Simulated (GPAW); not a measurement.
# Work function of 2H-VS2 monolayer at several levels, part 2 of 3

Aim: the work function of both faces of 2H-VS2 monolayer, and its spread over functionals and bases.

GPAW 26.7.0; GPAW, PAW setups; layer in a repeated cell with vacuum, relaxation of atoms and in-plane cell (the session's first sound run).

So far, upper work function (eV): step 3 (the slab's potential) 5.95.

### 4. OptPBE vdW: xc = "optPBE-vdW"

The same geometry under optPBE-vdW, to see how far the functional moves the levels against the vacuum (the van der Waals functionals take revPBE setups).

run.py

```python
import json
import numpy as np
from ase import Atoms
from gpaw import GPAW, PW

slab = Atoms(
    ['S', 'V', 'S'],
    positions=[
        [-0.00000, 1.83924, 9.00000],
        [-0.00000, 0.00000, 10.49481],
        [-0.00000, 1.83924, 11.98960]],
    cell=[[3.18565, -0.0, 0.0], [-1.59282, 2.75885, 0.0], [0.0, 0.0, 20.9896]],
    pbc=[True, True, False],
    magmoms=[0.0, 1.0, 0.0])

slab.calc = GPAW(mode=PW(400), xc='optPBE-vdW', kpts={'size': (12, 12, 1), 'gamma': True},
                 occupations={'name': 'fermi-dirac', 'width': 0.05}, nbands='160%',
                 convergence={'density': 1e-05}, maxiter=200,
                 poissonsolver={'dipolelayer': 'xy'},
                 symmetry={'tolerance': 1e-3}, txt='slab.txt')
result = {}
energy = slab.get_potential_energy()
fermi = slab.calc.get_fermi_level()
v = slab.calc.get_electrostatic_potential().mean((0, 1)) - fermi
n = slab.calc.get_pseudo_density().mean((0, 1))
L = slab.cell[2, 2]
z = np.arange(len(v)) * L / len(v)
low, high = slab.positions[:, 2].min(), slab.positions[:, 2].max()
below, above = np.interp([low - 6.8, high + 6.8], z, v)
slopes = [np.interp(x, z, np.gradient(v, z)) for x in (low - 6.8, high + 6.8)]
eps = np.array([[slab.calc.get_eigenvalues(k, s) for k in range(len(slab.calc.get_ibz_k_points()))]
                for s in range(slab.calc.get_number_of_spins())]) - fermi
top, bottom = eps[eps < 0].max(), eps[eps > 0].min()
dipole = slab.get_dipole_moment()[2]
print(f'energy {energy:.4f} eV, Fermi level {fermi:.4f} eV, dipole {dipole:.5f} e A')
print(f'potential 6.8 A off the faces, from the Fermi level: lower {below:.4f} eV, upper {above:.4f} eV')
print(f'slope of the potential there: lower {slopes[0]:.5f}, upper {slopes[1]:.5f} eV/A')
print(f'nearest levels on the mesh: {top:.4f} and {bottom:.4f} eV')
print('magnetic moment', round(slab.get_magnetic_moment(), 3))
result.update(energy=energy, fermi=fermi, dipole=dipole, below=below, above=above, slopes=slopes, edges=[top, bottom],
              z=z.tolist(), v=v.tolist(), n=n.tolist(), positions=slab.positions.tolist(),
              forces=slab.get_forces(apply_constraint=False).tolist(), moments=slab.get_magnetic_moments().tolist())
json.dump(result, open('result.json', 'w'))
```

Run with:

```bash
OMP_NUM_THREADS=1 OPENBLAS_NUM_THREADS=1 python run.py
```

The job ended after 37 s (1 thread of AMD EPYC 9R14 (Zen 4), shared host; peak memory 0.36 GiB).

This step gave:

```
dipole along the normal                    : 7.54e-5 e·Å
levels nearest the Fermi level on the mesh : -0.03389, 0.009586 eV from the Fermi level
upper work function                        : 6.155 eV
lower work function                        : 6.156 eV
site moments                               : -0.03592, 0.8751, -0.03592 μB
sum of the site moments                    : 0.8032 μB
```

Electrostatic potential energy of an electron (without an applied field's), less the Fermi level, planar mean against z:

```
z (Å)  electrostatic potential energy of an electron (without an applied field's), less the Fermi level, planar mean (eV)
  0.0                                                                                                                6.16
  0.5                                                                                                                6.16
  1.0                                                                                                                6.16
  1.5                                                                                                                6.16
  2.0                                                                                                                6.16
  2.5                                                                                                                6.16
  3.0                                                                                                                6.16
  3.5                                                                                                                6.16
  4.0                                                                                                                6.16
  4.5                                                                                                                6.16
  5.0                                                                                                                6.16
  5.5                                                                                                                6.15
  6.0                                                                                                                6.15
  6.5                                                                                                                6.13
  7.0                                                                                                                6.04
  7.5                                                                                                                5.65
  8.0                                                                                                                3.84
  8.5                                                                                                               -4.00
  9.0                                                                                                               -18.4
  9.5                                                                                                               -6.92
 10.0                                                                                                               -7.42
 10.5                                                                                                               -14.6
 11.0                                                                                                               -7.24
 11.5                                                                                                               -7.13
 12.0                                                                                                               -18.4
 12.5                                                                                                               -3.70
 13.0                                                                                                                3.90
 13.5                                                                                                                5.67
 14.0                                                                                                                6.04
 14.5                                                                                                                6.13
 15.0                                                                                                                6.15
 15.5                                                                                                                6.15
 16.0                                                                                                                6.15
 16.5                                                                                                                6.15
 17.0                                                                                                                6.15
 17.5                                                                                                                6.15
 18.0                                                                                                                6.15
 18.5                                                                                                                6.15
 19.0                                                                                                                6.15
 19.5                                                                                                                6.15
 20.0                                                                                                                6.15
 20.5                                                                                                                6.15
```

Table of pseudo valence density, planar mean by z:

```
z (Å)  pseudo valence density, planar mean (e/Å³)
  5.5                                      7.2e-5
  6.0                                      2.9e-4
  6.5                                     0.00130
  7.0                                     0.00569
  7.5                                      0.0257
  8.0                                       0.122
  8.5                                       0.353
  9.0                                       0.389
  9.5                                       0.478
 10.0                                       0.655
 10.5                                        1.70
 11.0                                       0.643
 11.5                                       0.480
 12.0                                       0.388
 12.5                                       0.348
 13.0                                       0.118
 13.5                                      0.0249
 14.0                                     0.00554
 14.5                                     0.00125
 15.0                                      2.9e-4
 15.5                                      7.0e-5
```

Force by atom:

```
atom  x (eV/Å)  y (eV/Å)  z (eV/Å)   size
  S1     0.000     0.000    -0.271  0.271
  V2     0.000     0.000     0.000  0.000
  S3     0.000     0.000     0.271  0.271
```

The upper face's work function is 6.155 eV, against 5.950 eV in the first plane-wave PBE run at this geometry.

### 5. Self-consistent run: xc = "RPBE"

The same geometry under RPBE, to see how far the functional moves the levels against the vacuum.

Edit run.py of step 4 so:

```diff
@@ -15,3 +15,3 @@
 
-slab.calc = GPAW(mode=PW(400), xc='optPBE-vdW', kpts={'size': (12, 12, 1), 'gamma': True},
+slab.calc = GPAW(mode=PW(400), xc='RPBE', kpts={'size': (12, 12, 1), 'gamma': True},
                  occupations={'name': 'fermi-dirac', 'width': 0.05}, nbands='160%',
```

The job ended after 27 s (1 thread; peak memory 0.24 GiB).

Numbers from this step:

- dipole along the normal: 7.49e-5 e·Å
- levels nearest the Fermi level on the mesh: -0.03488, 0.1005 eV from the Fermi level
- upper work function: 5.843 eV
- lower work function: 5.844 eV
- site moments: -0.04352, 0.9061, -0.04352 μB
- sum of the site moments: 0.8191 μB

Electrostatic potential energy of an electron (without an applied field's), less the Fermi level, planar mean against z:

z (Å), electrostatic potential energy of an electron (without an applied field's), less the Fermi level, planar mean (eV) and a bar from the least value:
```
      0.0        5.8 ##############################
      0.5        5.8 ##############################
      1.0        5.8 ##############################
      1.5        5.8 ##############################
      2.0        5.8 ##############################
      2.5        5.8 ##############################
      3.0        5.8 ##############################
      3.5        5.8 ##############################
      4.0        5.8 ##############################
      4.5        5.8 ##############################
      5.0        5.8 ##############################
      5.5        5.8 ##############################
      6.0        5.8 ##############################
      6.5        5.8 ##############################
      7.0        5.7 ##############################
      7.5        5.4 #############################
      8.0        3.6 ###########################
      8.5       -4.1 ##################
      9.0      -18.5 
      9.5       -7.0 ##############
     10.0       -7.6 ##############
     10.5      -14.8 #####
     11.0       -7.4 ##############
     11.5       -7.3 ##############
     12.0      -18.5 
     12.5       -3.9 ##################
     13.0        3.7 ###########################
     13.5        5.4 #############################
     14.0        5.7 ##############################
     14.5        5.8 ##############################
     15.0        5.8 ##############################
     15.5        5.8 ##############################
     16.0        5.8 ##############################
     16.5        5.8 ##############################
     17.0        5.8 ##############################
     17.5        5.8 ##############################
     18.0        5.8 ##############################
     18.5        5.8 ##############################
     19.0        5.8 ##############################
     19.5        5.8 ##############################
     20.0        5.8 ##############################
     20.5        5.8 ##############################
```

The upper face's work function is 5.843 eV, against 5.950 eV in the first plane-wave PBE run at this geometry.

### 6. Self-consistent run: xc = "LDA"

The same geometry under LDA, to see how far the functional moves the levels against the vacuum.

Edit run.py of step 5 so:

```diff
@@ -15,3 +15,3 @@
 
-slab.calc = GPAW(mode=PW(400), xc='RPBE', kpts={'size': (12, 12, 1), 'gamma': True},
+slab.calc = GPAW(mode=PW(400), xc='LDA', kpts={'size': (12, 12, 1), 'gamma': True},
                  occupations={'name': 'fermi-dirac', 'width': 0.05}, nbands='160%',
```

Elapsed: 26 s, on 1 thread; peak memory 0.23 GiB.

This step gave:

```yaml
dipole_along_the_normal: 7.61e-5 e·Å
levels_nearest_the_fermi_level_on_the_mesh: -0.02105, 0.03010 eV from the Fermi level
upper_work_function: 6.253 eV
lower_work_function: 6.254 eV
site_moments: -0.01189, 0.5002, -0.01189 μB
sum_of_the_site_moments: 0.4764 μB
```

The upper face's work function is 6.253 eV, against 5.950 eV in the first plane-wave PBE run at this geometry.

### 7. Self-consistent run: xc = "revPBE"

The same geometry under revPBE, to see how far the functional moves the levels against the vacuum.

Edit run.py of step 6 so:

```diff
@@ -15,3 +15,3 @@
 
-slab.calc = GPAW(mode=PW(400), xc='LDA', kpts={'size': (12, 12, 1), 'gamma': True},
+slab.calc = GPAW(mode=PW(400), xc='revPBE', kpts={'size': (12, 12, 1), 'gamma': True},
                  occupations={'name': 'fermi-dirac', 'width': 0.05}, nbands='160%',
```

Run time: 27 s. Hardware: 1 thread; peak memory 0.24 GiB.

This step gave:

```
dipole along the normal                    : 7.50e-5 e·Å
levels nearest the Fermi level on the mesh : -0.02036, 0.08795 eV from the Fermi level
upper work function                        : 5.843 eV
lower work function                        : 5.844 eV
site moments                               : -0.04145, 0.8969, -0.04145 μB
sum of the site moments                    : 0.8140 μB
```

The upper face's work function is 5.843 eV, against 5.950 eV in the first plane-wave PBE run at this geometry.

### 8. Self-consistent run: xc = "vdW-DF2"

The same geometry under vdW-DF2, to see how far the functional moves the levels against the vacuum (the van der Waals functionals take revPBE setups).

Edit run.py of step 7 so:

```diff
@@ -15,3 +15,3 @@
 
-slab.calc = GPAW(mode=PW(400), xc='revPBE', kpts={'size': (12, 12, 1), 'gamma': True},
+slab.calc = GPAW(mode=PW(400), xc='vdW-DF2', kpts={'size': (12, 12, 1), 'gamma': True},
                  occupations={'name': 'fermi-dirac', 'width': 0.05}, nbands='160%',
```

It took 37 s on 1 thread; peak memory 0.36 GiB.

This step gave:

* dipole along the normal: 7.54e-5 e·Å
* levels nearest the Fermi level on the mesh: -0.04521, 0.1295 eV from the Fermi level
* upper work function: 6.270 eV
* lower work function: 6.271 eV
* site moments: -0.03258, 0.8886, -0.03258 μB
* sum of the site moments: 0.8234 μB

Electrostatic potential energy of an electron (without an applied field's), less the Fermi level, planar mean against z:

z (Å), electrostatic potential energy of an electron (without an applied field's), less the Fermi level, planar mean (eV) and a bar from the least value:
```
        0        6.3 ##############################
        1        6.3 ##############################
        2        6.3 ##############################
        3        6.3 ##############################
        4        6.3 ##############################
        5        6.3 ##############################
        6        6.3 ##############################
        7        6.2 ##############################
        8        3.9 ###########################
        9      -18.4 
       10       -7.6 #############
       11       -7.4 #############
       12      -18.4 
       13        4.0 ###########################
       14        6.2 ##############################
       15        6.3 ##############################
       16        6.3 ##############################
       17        6.3 ##############################
       18        6.3 ##############################
       19        6.3 ##############################
       20        6.3 ##############################
```

The upper face's work function is 6.270 eV, against 5.950 eV in the first plane-wave PBE run at this geometry.

[end of part 2 of 3]

[Logs are printed without paths, hosts, clocks, repeated set-up lines and the standing remarks that a program may print on its own settings, such as how far it seeks lower states.]

[Hosts, paths, dates, database ids (printed as entryN), source tags and the programs' standing remarks are cut or masked in the printed files.]
